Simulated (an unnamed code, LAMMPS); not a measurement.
# Charge trapping in glassy 85GeO2-15Al2O3 (mol %) (86 atoms), part 2 of 4

Does an extra electron or hole in glassy 85GeO2-15Al2O3 (mol %) (86 atoms) stay spread out, or do the atoms trap it?

unnamed code; Kohn-Sham DFT, LDA, PAW (set soft_1), plane waves.

The cell: 22 Ge, 8 Al and 56 O. The quench rate of 25 K/ps is orders of magnitude faster than experiment. The network of bonds at the start is that of the classical potential that made the cell. Sampling is at Γ alone, for a cell whose shortest periodic width is 11 Å.

So far. Step 2 (Single point at the start): The r.m.s. force at the start is 0.70 eV/Å. Step 3 (Relaxation): The relaxation converged after 14 steps, 5.79 eV below its start, with a largest force component of 0.032 eV/Å.

### Step 4. Single point at the relaxed geometry

The electronic structure is read at the final geometry, in a run of its own.

Input file input.yaml:

```yaml
crystal:
  lattice:
    - [10.61135, 0.0, 0.0]
    - [0.0, 10.61135, 0.0]
    - [0.0, 0.0, 10.61135]
  atoms:
    - { symbol: Ge, position: [0.69515, 0.26186, 0.43292] }
    - { symbol: Ge, position: [0.28774, 0.46917, 0.70536] }
    - { symbol: Ge, position: [0.8141, 0.54845, 0.10541] }
    - { symbol: Ge, position: [0.50943, 0.0251, 0.76048] }
    - { symbol: Ge, position: [0.03201, 0.96757, 0.22042] }
    - { symbol: Ge, position: [0.72906, 0.73915, 0.8956] }
    [... 74 atom lines left out ...]
    - { symbol: O, position: [0.38125, 0.13997, 0.00574] }
    - { symbol: O, position: [0.56465, 0.78139, 0.31124] }
    - { symbol: O, position: [0.41045, 0.57674, 0.22469] }
    - { symbol: O, position: [0.44988, 0.02769, 0.36267] }
    - { symbol: O, position: [0.19111, 0.93267, 0.97477] }
    - { symbol: O, position: [0.55306, 0.70683, 0.56324] }
kpoints:
  mp_grid: { grid: [1, 1, 1] }
hamiltonian:
  xc: lda
  pseudopotentials: { kind: paw, paw: { folder: soft_1 }, xc_functional: pbe }
scf:
  occupations: { method: fixed }
output:
  forces: true
  stress: true
  populations: true
  dos:
    method: { smearing: { sigma: 0.15 } }
    de: 0.1
    projected: { site_lists: { Al: [Al], Ge: [Ge], O: [O] } }
  eigenvalues: true
  write_density: true
  write_potential: true
  volumetric_format: npy
```

The run is started by

```console
> dft run input.yaml --threads 4 --pin off --max-ram 8192MiB --backend cpu --events-out ev --progress --plain --runs-dir out
```

Numbers of over 12 decimals in the logs are rounded to 6 here.

Log:

```text
[...]
Crystal: 86 atoms, lattice volume = 1194.846 Å³
Basis set: ecut = 420 eV, 23439 PW (Γ)
Bands: 420, of which v1, the nominal top of the filled ones, is band 334 counted from 1 (333 counted from 0)
Symmetry: 1 space group operations
[...]
k-points: 1
[...]
SCF iter   1: F=—  HF=-127989.012201 eV  |F-HF|=—  |Δ(HF+E_count)|=         —  Δρ=9.74e-2  dr2=8.18e1  ethr=3.10e-3  ⟨swp⟩=5.0  Hψ=1405  notcnv=0  defer=82
[...]
SCF iter  12: F=-127960.553444 eV  HF=-127960.553444 eV  |F-HF|=5.30e-8  |Δ(HF+E_count)|=   8.15e-8  Δρ=1.91e-6  dr2=5.75e-8  ethr=1.50e-11  ⟨swp⟩=17.0  Hψ=3826  notcnv=0
SCF 1 converged in 12 iterations: F = -127960.553444 eV  dr2 = 5.75e-8
[...]
SCF converged after 12 iterations
Free energy (F): -127960.553444 eV
[...]
Internal energy: -127960.553444 eV  (E = F + TS)
E sigma→0 (E₀):  -127960.553444 eV
Fermi energy:    3.616486 eV
[...]
--- Forces (eV/Å), atoms counted from 1 ---
  atom   1  Ge     0.00571762    -0.01273523    -0.00627833
  atom   2  Ge     0.00324455     0.00982758     0.01556954
  atom   3  Ge    -0.00919928     0.00683328     0.00172443
  atom   4  Ge    -0.00231743    -0.00885120    -0.00283779
  atom   5  Ge    -0.01081309     0.00197132     0.00044387
  atom   6  Ge    -0.01675959    -0.01422820     0.01149955
  atom   7  Ge     0.00031633     0.00597392     0.00236508
  atom   8  Ge     0.01026935     0.00091205     0.00731236
  atom   9  Ge    -0.00169061     0.00634952    -0.00752502
  atom  10  Ge     0.01044566    -0.00552936    -0.00537744
  atom  11  Ge    -0.00133833     0.00672956    -0.01349395
  atom  12  Ge    -0.00793752    -0.00414864     0.01691332
  atom  13  Ge    -0.01199749    -0.00002024    -0.00225376
  atom  14  Ge    -0.00386799     0.00580402     0.00122632
[...]
atom  85  O     -0.00232092    -0.00201346     0.00060756
  atom  86  O     -0.00026393     0.00849599     0.03179899
  max |Σ_I F_I| component: 1.19e-4 eV/Å
--- Stress (GPa, compression-positive) ---
       -3.770446      -0.004393      -1.792257
       -0.004393      -4.266474      -0.881678
       -1.792257      -0.881678      -2.318054
  P = ⅓ Tr σ = -3.4517 GPa (-34.517 kbar)
--- Band table (eV) ---
[...]
--- Löwdin populations: 86 sites ---
  site symbol       q [e]
     0     Ge     12.5278
     1     Ge     12.5147
     2     Ge     12.5303
[...]
85      O      6.7365
  spilling = 0.006735 (of n_electrons = 668.000000)
```

It took 21 s on 4 threads of Arm Neoverse V2, shared host; peak memory 1.5 GiB; 80 s of CPU time.

Numbers from this run:

```
free energy                                      : -127960.5534 eV
free energy per atom                             : -1487.9134 eV/atom
SCF cycles                                       : 12
pressure                                         : -3.452 GPa
r.m.s. force component                           : 0.0077 eV/Å
longest force                                    : 0.03389 eV/Å
Fermi energy                                     : 3.616 eV
gap (highest filled to lowest empty level) : 2.246 eV
spilling of the projection                       : 0.006735
```

Löwdin charges by element and coordination (they lack the spilled electrons, 0.052 e an atom on average):

```
element  coordination  atoms  mean charge (e)  spread   least    most
     Al           all      8             1.31  0.0108    1.29    1.33
     Al             4      7             1.31   0.011    1.29    1.33
     Al             5      1             1.30       0    1.30    1.30
     Ge           all     22             1.47  0.0121    1.45    1.49
      O           all     56           -0.685  0.0519  -0.864  -0.610
      O             2     47           -0.684  0.0534  -0.864  -0.610
      O             3      9           -0.693  0.0425  -0.766  -0.647
```

States in the cell by windows of 1 eV, zero at the Fermi level; the larger projections on atomic orbitals stand beside the total:

```
from (eV)  to (eV)  total   O p  Ge p  Ge s
      -10       -9   10.3   5.3   0.4   3.7
       -9       -8   12.5   6.8   0.7   3.6
       -8       -7   13.3   7.8   1.0   2.8
       -7       -6   15.8  10.7   2.0   1.2
       -6       -5   35.9  26.4   6.4   0.4
       -5       -4   36.7  28.4   5.0   0.3
       -4       -3   33.5  27.5   2.7   0.2
       -3       -2   57.2  51.4   2.1   0.2
       -2       -1   83.8  79.2   1.3   0.1
       -1        0   36.0  34.5   0.3   0.0
        0        1    0.7   0.7   0.0   0.0
        1        2    0.0   0.0   0.0   0.0
        2        3    2.0   0.3   0.1   0.8
        3        4    7.2   2.0   0.8   2.7
        4        5   12.9   3.3   1.7   4.4
```

With fixed occupations the program's Fermi level is the highest filled level; weight inside the gap is the broadening of levels at its edges.

Between -26 and -10 eV lie 332 more states.

The levels nearest the highest filled one (over half full), pooled over k-points and spins:

```
level less the highest filled one (eV)  occupation
                                -0.545           2
                                -0.457           2
                                -0.443           2
                                -0.310           2
                                -0.205           2
                                     0           2
                                  2.25           0
                                  3.60           0
                                  3.79           0
                                  3.94           0
                                  4.02           0
                                  4.11           0
```

Valence density in the ac plane at fractional y = 0.487, with atoms of Ge and Al and O within 0.2 Å of it. It is the smooth field of the valence electrons, not physical close to the nuclei.

Ten steps, logarithmic in the rise over the least value, from '_' (0 e/Å³) to '@' (24 e/Å³), each cell a mean:
```
****++::..________....__________________________________..--
****++--..____________....______________________________..--
====--..____________..------::..________________________..::
::::....__________..--++**++--..______________________......
..................::==**##**==..______..__________::------::
........::::::--++++--======::......::::..______..--****++--
..____..::::--**@@@@==::::........--++++--::....::==**##++--
________..::::++%%%%==::..______::==**##++--::====--====--..
____________..::----==----......::==****==--++@@@@**::....__
________________::--****++--......::----::::++@@@@**::______
________________..--**##++--..____..........::====::..______
__________________::====--::..____....________....__________
____________________......____..::::::..____________________
______________________________..--++++--..__________________
______________________________..==++++==..__________________
__........____________________..::--==::..__________________
..::----..______________________........____________________
::--++==::..__________......____________________________....
..::--::....__________........______________________........
__........__________........__________....................__
______________....::::....____________........::----::..____
______________..::----::..______________......--==--::..____
....__________..::----::..__________________..::::::..______
----::..________..::::..______________________........__..::
```
Columns run along a (10.6 Å), rows up along c (10.6 Å). Atoms in or near the plane, at fractional coordinates: Ge at (0.29, 0.71), Ge at (0.79, 0.62), Al at (0.57, 0.82), O at (0.04, 0.95), O at (0.37, 0.57), O at (0.41, 0.82), O at (0.63, 0.67), O at (0.90, 0.74).

Electrostatic potential energy in the ac plane at fractional y = 0.487, with atoms of Ge and Al and O within 0.2 Å of it. With pseudopotentials it is smooth inside the atoms' cores, unlike the true potential.

Values in eV, 13 rows by 16 columns, each cell a mean:
```
-29 -13  10  10   9   9  10   8   5   4   7   9   9   8   8   1
 -9   0   9  10   9   7 -10  -4  -7  -6  -3   7  10  10   9   4
 -2   3   7   4  -4  -9 -28 -15  -5   0  -6   6   9   6  -8  -2
  7   8   6  -9 -15 -16  -1   6   1 -12 -16   2  -2 -10 -28  -9
 11  11   9  -2 -13 -15  -2   6   2 -16 -25 -12 -16 -17  -4   8
 11  11  11   9   6 -23 -26  -6 -10  -6   3  -4 -16 -15   1   9
 11  11  11  11  11   5   1  -1  -7  -2   7   7   5   6   8  10
  9  10  11  11  11  11  11   9   3 -22  -2  11  10  10  10  10
  0  -5   4   9  11  11  11  11   8  -2   6  11  11  11  10   8
-11 -18  -5   7   9  10  10  10   8   8   9  10   9   9   9   6
  2  -2   4   7   5   4   7  10   9   9   9   7  -1  -2   5   7
  9   9  10   6  -5 -10   3   9  10  10   9   4 -14 -18  -1   7
  4   8  11   8   1  -2   5   9   9  10   9   7   0  -3   4   8
```
Columns run along a (10.6 Å; values clipped at the 3rd and 97th percentile), rows up along c (10.6 Å). Atoms in or near the plane, at fractional coordinates: Ge at (0.29, 0.71), Ge at (0.79, 0.62), Al at (0.57, 0.82), O at (0.04, 0.95), O at (0.37, 0.57), O at (0.41, 0.82), O at (0.63, 0.67), O at (0.90, 0.74).

The highest filled and lowest empty levels differ by 2.25 eV (at Γ alone); a local or semilocal functional tends to put such gaps too low. In a disordered cell it changes from sample to sample, and tail or defect levels can set it. Mean Löwdin charges: Al +1.31, Ge +1.47, O -0.69 e (they miss 0.67 % of the electrons, so they add up to more than the cell's charge). The largest share in the top eV of filled states is O p (97 % of the projected weight), and in the lowest eV of empty states Ge s (43 % of the projected weight).

### Step 5. An extra electron, atoms held

The electron count changes by one with the atoms held: a vertical process, on a uniform background, with spin and a narrow Fermi–Dirac smearing. Its energy against the neutral cell hangs on the program's zero of potential.

Input file input.yaml:

```yaml
crystal:
  lattice:
    - [10.61135, 0.0, 0.0]
    - [0.0, 10.61135, 0.0]
    - [0.0, 0.0, 10.61135]
  atoms:
    [... the 86 atom lines of step 4 ...]
total_charge: -1
kpoints:
  mp_grid: { grid: [1, 1, 1] }
hamiltonian:
  xc: lda
  pseudopotentials: { kind: paw, paw: { folder: soft_1 }, xc_functional: pbe }
scf:
  occupations: { method: fermi_dirac, width: 0.01 }
  lower_state_search: "off"
output:
  forces: true
  stress: true
  populations: intrinsic
  dos:
    method: { smearing: { sigma: 0.1 } }
    de: 0.1
    projected: { site_lists: { Al: [Al], Ge: [Ge], O: [O] } }
  eigenvalues: true
  write_density: true
  write_potential: true
  volumetric_format: npy
magnetization:
  spin_polarized: true
  initial_magnetization: 1
```

Log:

```text
[...]
Crystal: 86 atoms, lattice volume = 1194.846 Å³
Basis set: ecut = 420 eV, 23439 PW (Γ)
Bands: 421, of which v1, the nominal top of the filled ones, is band 335 counted from 1 (334 counted from 0)
Symmetry: 1 space group operations
[...]
k-points: 1
[...]
Starting moments: Σ|m| = 1 μB on 86 of 86 sites
[...]
SCF iter   1: F=—  HF=-127980.134034 eV  |F-HF|=—  |Δ(HF+E_count)|=         —  Δρ=4.75e-2 (↑4.57e-2 ↓4.75e-2)  dr2=7.56e1  dr2_m=1.60e-2  M=1.000 μB ∫|m|=1.055 μB  β_m=1.00  ethr=3.10e-3  ⟨swp⟩=6.0  Hψ=3400  notcnv=0
[...]
spin=Collinear: Resta preconditioning applied to the charge; magnetization (m = ρ↑ − ρ↓) channel mixes plain (no charge-response kernel on spin).
SCF iter   2: F=—  HF=-127963.321636 eV  |F-HF|=—  |Δ(HF+E_count)|=         —  Δρ=2.76e-2 (↑2.76e-2 ↓2.75e-2)  dr2=2.33e1  dr2_m=1.87e-3  M=0.582 μB ∫|m|=0.642 μB  β_m=0.30  ethr=3.10e-3  ⟨swp⟩=2.0  Hψ=1322  notcnv=0  defer=160
[...]
SCF iter   9: F=—  HF=-127954.684521 eV  |F-HF|=—  |Δ(HF+E_count)|=   3.93e-4  Δρ=1.53e-4 (↑1.53e-4 ↓1.02e-4)  dr2=7.93e-5  dr2_m=1.41e-4  M=0.409 μB ∫|m|=0.450 μB  β_m=0.30  ethr=5.78e-8  ⟨swp⟩=2.0  Hψ=1352  notcnv=0  defer=160
[...]
spin-set hold released at iteration 9 (site moments contracting): the magnetisation degrees of freedom join the quasi-Newton model from the next iteration; the mixer history was flushed
SCF iter  10: F=—  HF=-127954.685984 eV  |F-HF|=—  |Δ(HF+E_count)|=   1.46e-3  Δρ=1.27e-4 (↑1.27e-4 ↓9.11e-5)  dr2=4.86e-5  dr2_m=1.09e-4  M=0.392 μB ∫|m|=0.431 μB  β_m=0.65  ethr=1.19e-8  ⟨swp⟩=2.0  Hψ=1285  notcnv=0  defer=160
SCF iter  11: F=—  HF=-127954.686161 eV  |F-HF|=—  |Δ(HF+E_count)|=   1.77e-4  Δρ=6.35e-5 (↑6.32e-5 ↓6.35e-5)  dr2=5.00e-6  dr2_m=4.32e-5  M=0.328 μB ∫|m|=0.360 μB  β_m=0.82  ethr=7.27e-9  ⟨swp⟩=2.0  Hψ=1345  notcnv=0  defer=160
[...]
SCF iter  18: F=-127954.686330 eV  HF=-127954.686330 eV  |F-HF|=1.17e-8  |Δ(HF+E_count)|=   1.40e-8  Δρ=8.86e-7 (↑8.50e-7 ↓8.86e-7)  dr2=2.34e-8  dr2_m=2.06e-9  M=-0.003 μB ∫|m|=0.004 μB  β_m=0.68  ethr=1.01e-11  ⟨swp⟩=7.0  Hψ=4596  notcnv=0
SCF iter  19: F=-127954.686330 eV  HF=-127954.686330 eV  |F-HF|=8.15e-10  |Δ(HF+E_count)|=   1.19e-8  Δρ=2.40e-7 (↑2.34e-7 ↓2.40e-7)  dr2=1.21e-9  dr2_m=4.25e-10  M=-0.002 μB ∫|m|=0.002 μB  ethr=3.50e-12  ⟨swp⟩=6.0  Hψ=4680  notcnv=0
WARN: the starting moments were not kept: the SCF closed with an absolute magnetisation of 1.7e-3 μB, where they sum to 1 μB in size (86 sites). That is at most 0.1 of that sum. Measured as dr2_m measures the in/out step, that magnetisation stands 3.8e-8 eV from none, [...]
SCF 1 converged in 19 iterations: F = -127954.686330 eV  dr2 = 1.21e-9
[...]
SCF converged after 19 iterations
Magnetization: -0.0016 μB (334.4992 up, 334.5008 down)
Absolute magnetization: 0.0017 μB (∫|ρ↑−ρ↓|, with the PAW one-centre terms)
[...]
Per-site moments (μB) at R_I (Å): [(-5.477544388065525e-6, 0.702696), (-3.7059364081332424e-6, 0.714870), (-8.917511874894355e-6, 0.707411), (-1.1492366432766404e-5, 0.702292), (-4.063891058020736e-6, 0.700153), [...]
Free energy (F): -127954.686330 eV
[...]
Internal energy: -127954.672468 eV  (E = F + TS)
E sigma→0 (E₀):  -127954.679399 eV
Entropy (-TS):   -0.013863 eV (-0.161 meV/atom)
Fermi energy:    5.897235 eV
[...]
Σ components = -127954.686330   (vs F -127954.686330, Δ=0.00e0)
--- Forces (eV/Å), atoms counted from 1 ---
  atom   1  Ge    -0.05607345     0.05305743     0.07497726
  atom   2  Ge     0.03954101     0.02710830     0.07485972
  atom   3  Ge    -0.01835918     0.02359046    -0.10346591
  atom   4  Ge     0.04642694    -0.04823887     0.15723763
[...]
atom  86  O     -0.12585112    -0.06426645    -0.01686926
  max |Σ_I F_I| component: 1.50e-4 eV/Å
--- Stress (GPa, compression-positive) ---
       -3.071731       0.020297      -1.659422
        0.020297      -3.441709      -0.864721
       -1.659422      -0.864721      -1.627133
  P = ⅓ Tr σ = -2.7135 GPa (-27.135 kbar)
--- Band table (eV) ---
[...]
--- intrinsic populations: 86 sites ---
  site symbol       q [e]    m [muB]
     0     Ge     12.5742    -0.0000
     1     Ge     12.5562    -0.0000
     2     Ge     12.5811    -0.0000
[...]
85      O      6.8065    -0.0000
  spilling = -0.000000 (of n_electrons = 669.000000)
```

Wall time 59 s (4 threads); peak memory 2.6 GiB.

The program notes that starting moments were not kept.

An extra electron, atoms held: the energy stands 5.87 eV above that of the reference. An odd electron should give 1 μB; this run ended with the carrier shared between both spins.

The levels nearest the highest filled one (over half full), pooled over k-points and spins:

```
level less the highest filled one (eV)  occupation
                                 -2.52           1
                                 -2.33           1
                                 -2.33           1
                                     0       0.501
                                1.0e-4       0.499
                                  1.39           0
                                  1.39           0
                                  1.56           0
```

### Step 6. An extra electron, atoms relaxed

The atoms now respond to the charge; the energy gained comes from screening by the atoms, from trapping if the charge localises, and from any strain left in the reference.

input.yaml, the sections that differ from step 5:

```yaml
output:
  forces: true
relax:
  f_tol: 0.05
  max_steps: 90
# crystal, total_charge, kpoints, hamiltonian, scf, magnetization: as in step 5
```

Log:

```text
[...]
Crystal: 86 atoms, lattice volume = 1194.846 Å³
Basis set: ecut = 420 eV, 23439 PW (Γ)
Bands: 421, of which v1, the nominal top of the filled ones, is band 335 counted from 1 (334 counted from 0)
Symmetry: 1 space group operations
[...]
k-points: 1
[...]
Starting moments: Σ|m| = 1 μB on 86 of 86 sites
[...]
SCF iter   1: F=—  HF=-127980.134034 eV  |F-HF|=—  |Δ(HF+E_count)|=         —  Δρ=4.75e-2 (↑4.57e-2 ↓4.75e-2)  dr2=7.56e1  dr2_m=1.60e-2  M=1.000 μB ∫|m|=1.055 μB  β_m=1.00  ethr=3.10e-3  ⟨swp⟩=6.0  Hψ=3400  notcnv=0
[...]
SCF iter  15: F=-127954.686327 eV  HF=-127954.686329 eV  |F-HF|=2.33e-6  |Δ(HF+E_count)|=   1.60e-5  Δρ=1.18e-5 (↑1.18e-5 ↓9.74e-6)  dr2=3.91e-6  dr2_m=2.05e-7  M=0.033 μB ∫|m|=0.036 μB  ethr=3.03e-10  ⟨swp⟩=1.0  Hψ=2540  notcnv=0
[...]
SCF 1 converged in 15 iterations: F = -127954.686327 eV  dr2 = 3.91e-6
[...]
relax step   1: F+E_penalty+E_count = -127954.68632698 eV  Δ(F+E_penalty+E_count) = +0.000e0 eV  max|allowed force component| = 2.220e-1 eV/Å  Δτ_max = 0.0000 Å  (15 SCF iters, dr2 threshold 6.25e-5 eV, accepted)
[...]
relax step   2: F+E_penalty+E_count = -127954.70714361 eV  Δ(F+E_penalty+E_count) = -2.082e-2 eV  max|allowed force component| = 1.117e-1 eV/Å  Δτ_max = 0.0177 Å  (12 SCF iters, dr2 threshold 3.08e-6 eV, accepted)
[...]
relax step   3: F+E_penalty+E_count = -127954.72108827 eV  Δ(F+E_penalty+E_count) = -1.394e-2 eV  max|allowed force component| = 3.344e-2 eV/Å  Δτ_max = 0.0271 Å  (14 SCF iters, accepted)
SCF converged after 14 iterations
Magnetization: 0.0034 μB (334.5017 up, 334.4983 down)
Absolute magnetization: 0.0035 μB (∫|ρ↑−ρ↓|, with the PAW one-centre terms)
[...]
Per-site moments (μB) at R_I (Å): [(1.1037705831843607e-5, 0.704372), (7.183307279934129e-6, 0.716051), (1.9127917617040077e-5, 0.710509), (2.7481876908674472e-5, 0.704750), (7.724822046978846e-6, 0.701104), [...]
Free energy (F): -127954.721088 eV
[...]
Internal energy: -127954.707225 eV  (E = F + TS)
E sigma→0 (E₀):  -127954.714157 eV
Entropy (-TS):   -0.013863 eV (-0.161 meV/atom)
Fermi energy:    5.834262 eV
[...]
--- Forces (eV/Å), atoms counted from 1 ---
  atom   1  Ge     0.01580762     0.00090471    -0.01033561
  atom   2  Ge     0.00430739     0.00703541     0.00008404
  atom   3  Ge     0.01365922     0.01463961     0.01489567
  atom   4  Ge    -0.00896336     0.00840013    -0.00500923
  atom   5  Ge     0.01533110     0.00683275     0.00195368
  atom   6  Ge    -0.00045136     0.00111911    -0.00250921
  atom   7  Ge     0.00403969     0.00837137    -0.00332076
  atom   8  Ge     0.00007015     0.00096610     0.00455314
  atom   9  Ge    -0.00140796     0.01677377     0.02101482
  atom  10  Ge     0.00355764    -0.00396097     0.00456653
  atom  11  Ge     0.02131648    -0.01395142    -0.00954934
  atom  12  Ge    -0.01368924     0.00125311     0.00187533
  atom  13  Ge    -0.00438698     0.00160206    -0.00992690
  atom  14  Ge    -0.01091016     0.01205514     0.00702987
[...]
atom  85  O      0.00144756     0.00640308     0.02142200
  atom  86  O      0.00943020     0.01818180     0.00530946
  max |Σ_I F_I| component: 1.71e-4 eV/Å
--- Relaxed structure (3 steps of the walk, 3 accepted, 0 SCFs on fresh bases) ---
  F+E_penalty+E_count = -127954.72108827 eV   max|allowed force component| = 3.344e-2 eV/Å
  atoms:
    - { symbol: Ge, position: [0.695167, 0.262041, 0.433195] }
    - { symbol: Ge, position: [0.287558, 0.469533, 0.705314] }
    - { symbol: Ge, position: [0.813951, 0.547947, 0.106087] }
    - { symbol: Ge, position: [0.509566, 0.025997, 0.759318] }
[...]
- { symbol: O, position: [0.552743, 0.705919, 0.563507] }
```

Wall time 1.9 min (4 threads); peak memory 2.5 GiB.

The relaxation converged after 3 steps, 0.0348 eV below its start, with a largest force component of 0.033 eV/Å.

An extra electron, atoms relaxed: the energy stands 5.83 eV above that of the reference. An odd electron should give 1 μB; this run ended with the carrier shared between both spins.

[end of part 2 of 4]

[Logs are printed without paths, hosts, clocks, repeated set-up lines and the standing remarks that a program may print on its own settings, such as how far it seeks lower states.]

[Hosts, paths, dates, database ids (printed as entryN), source tags and the programs' standing remarks are cut or masked in the printed files.]
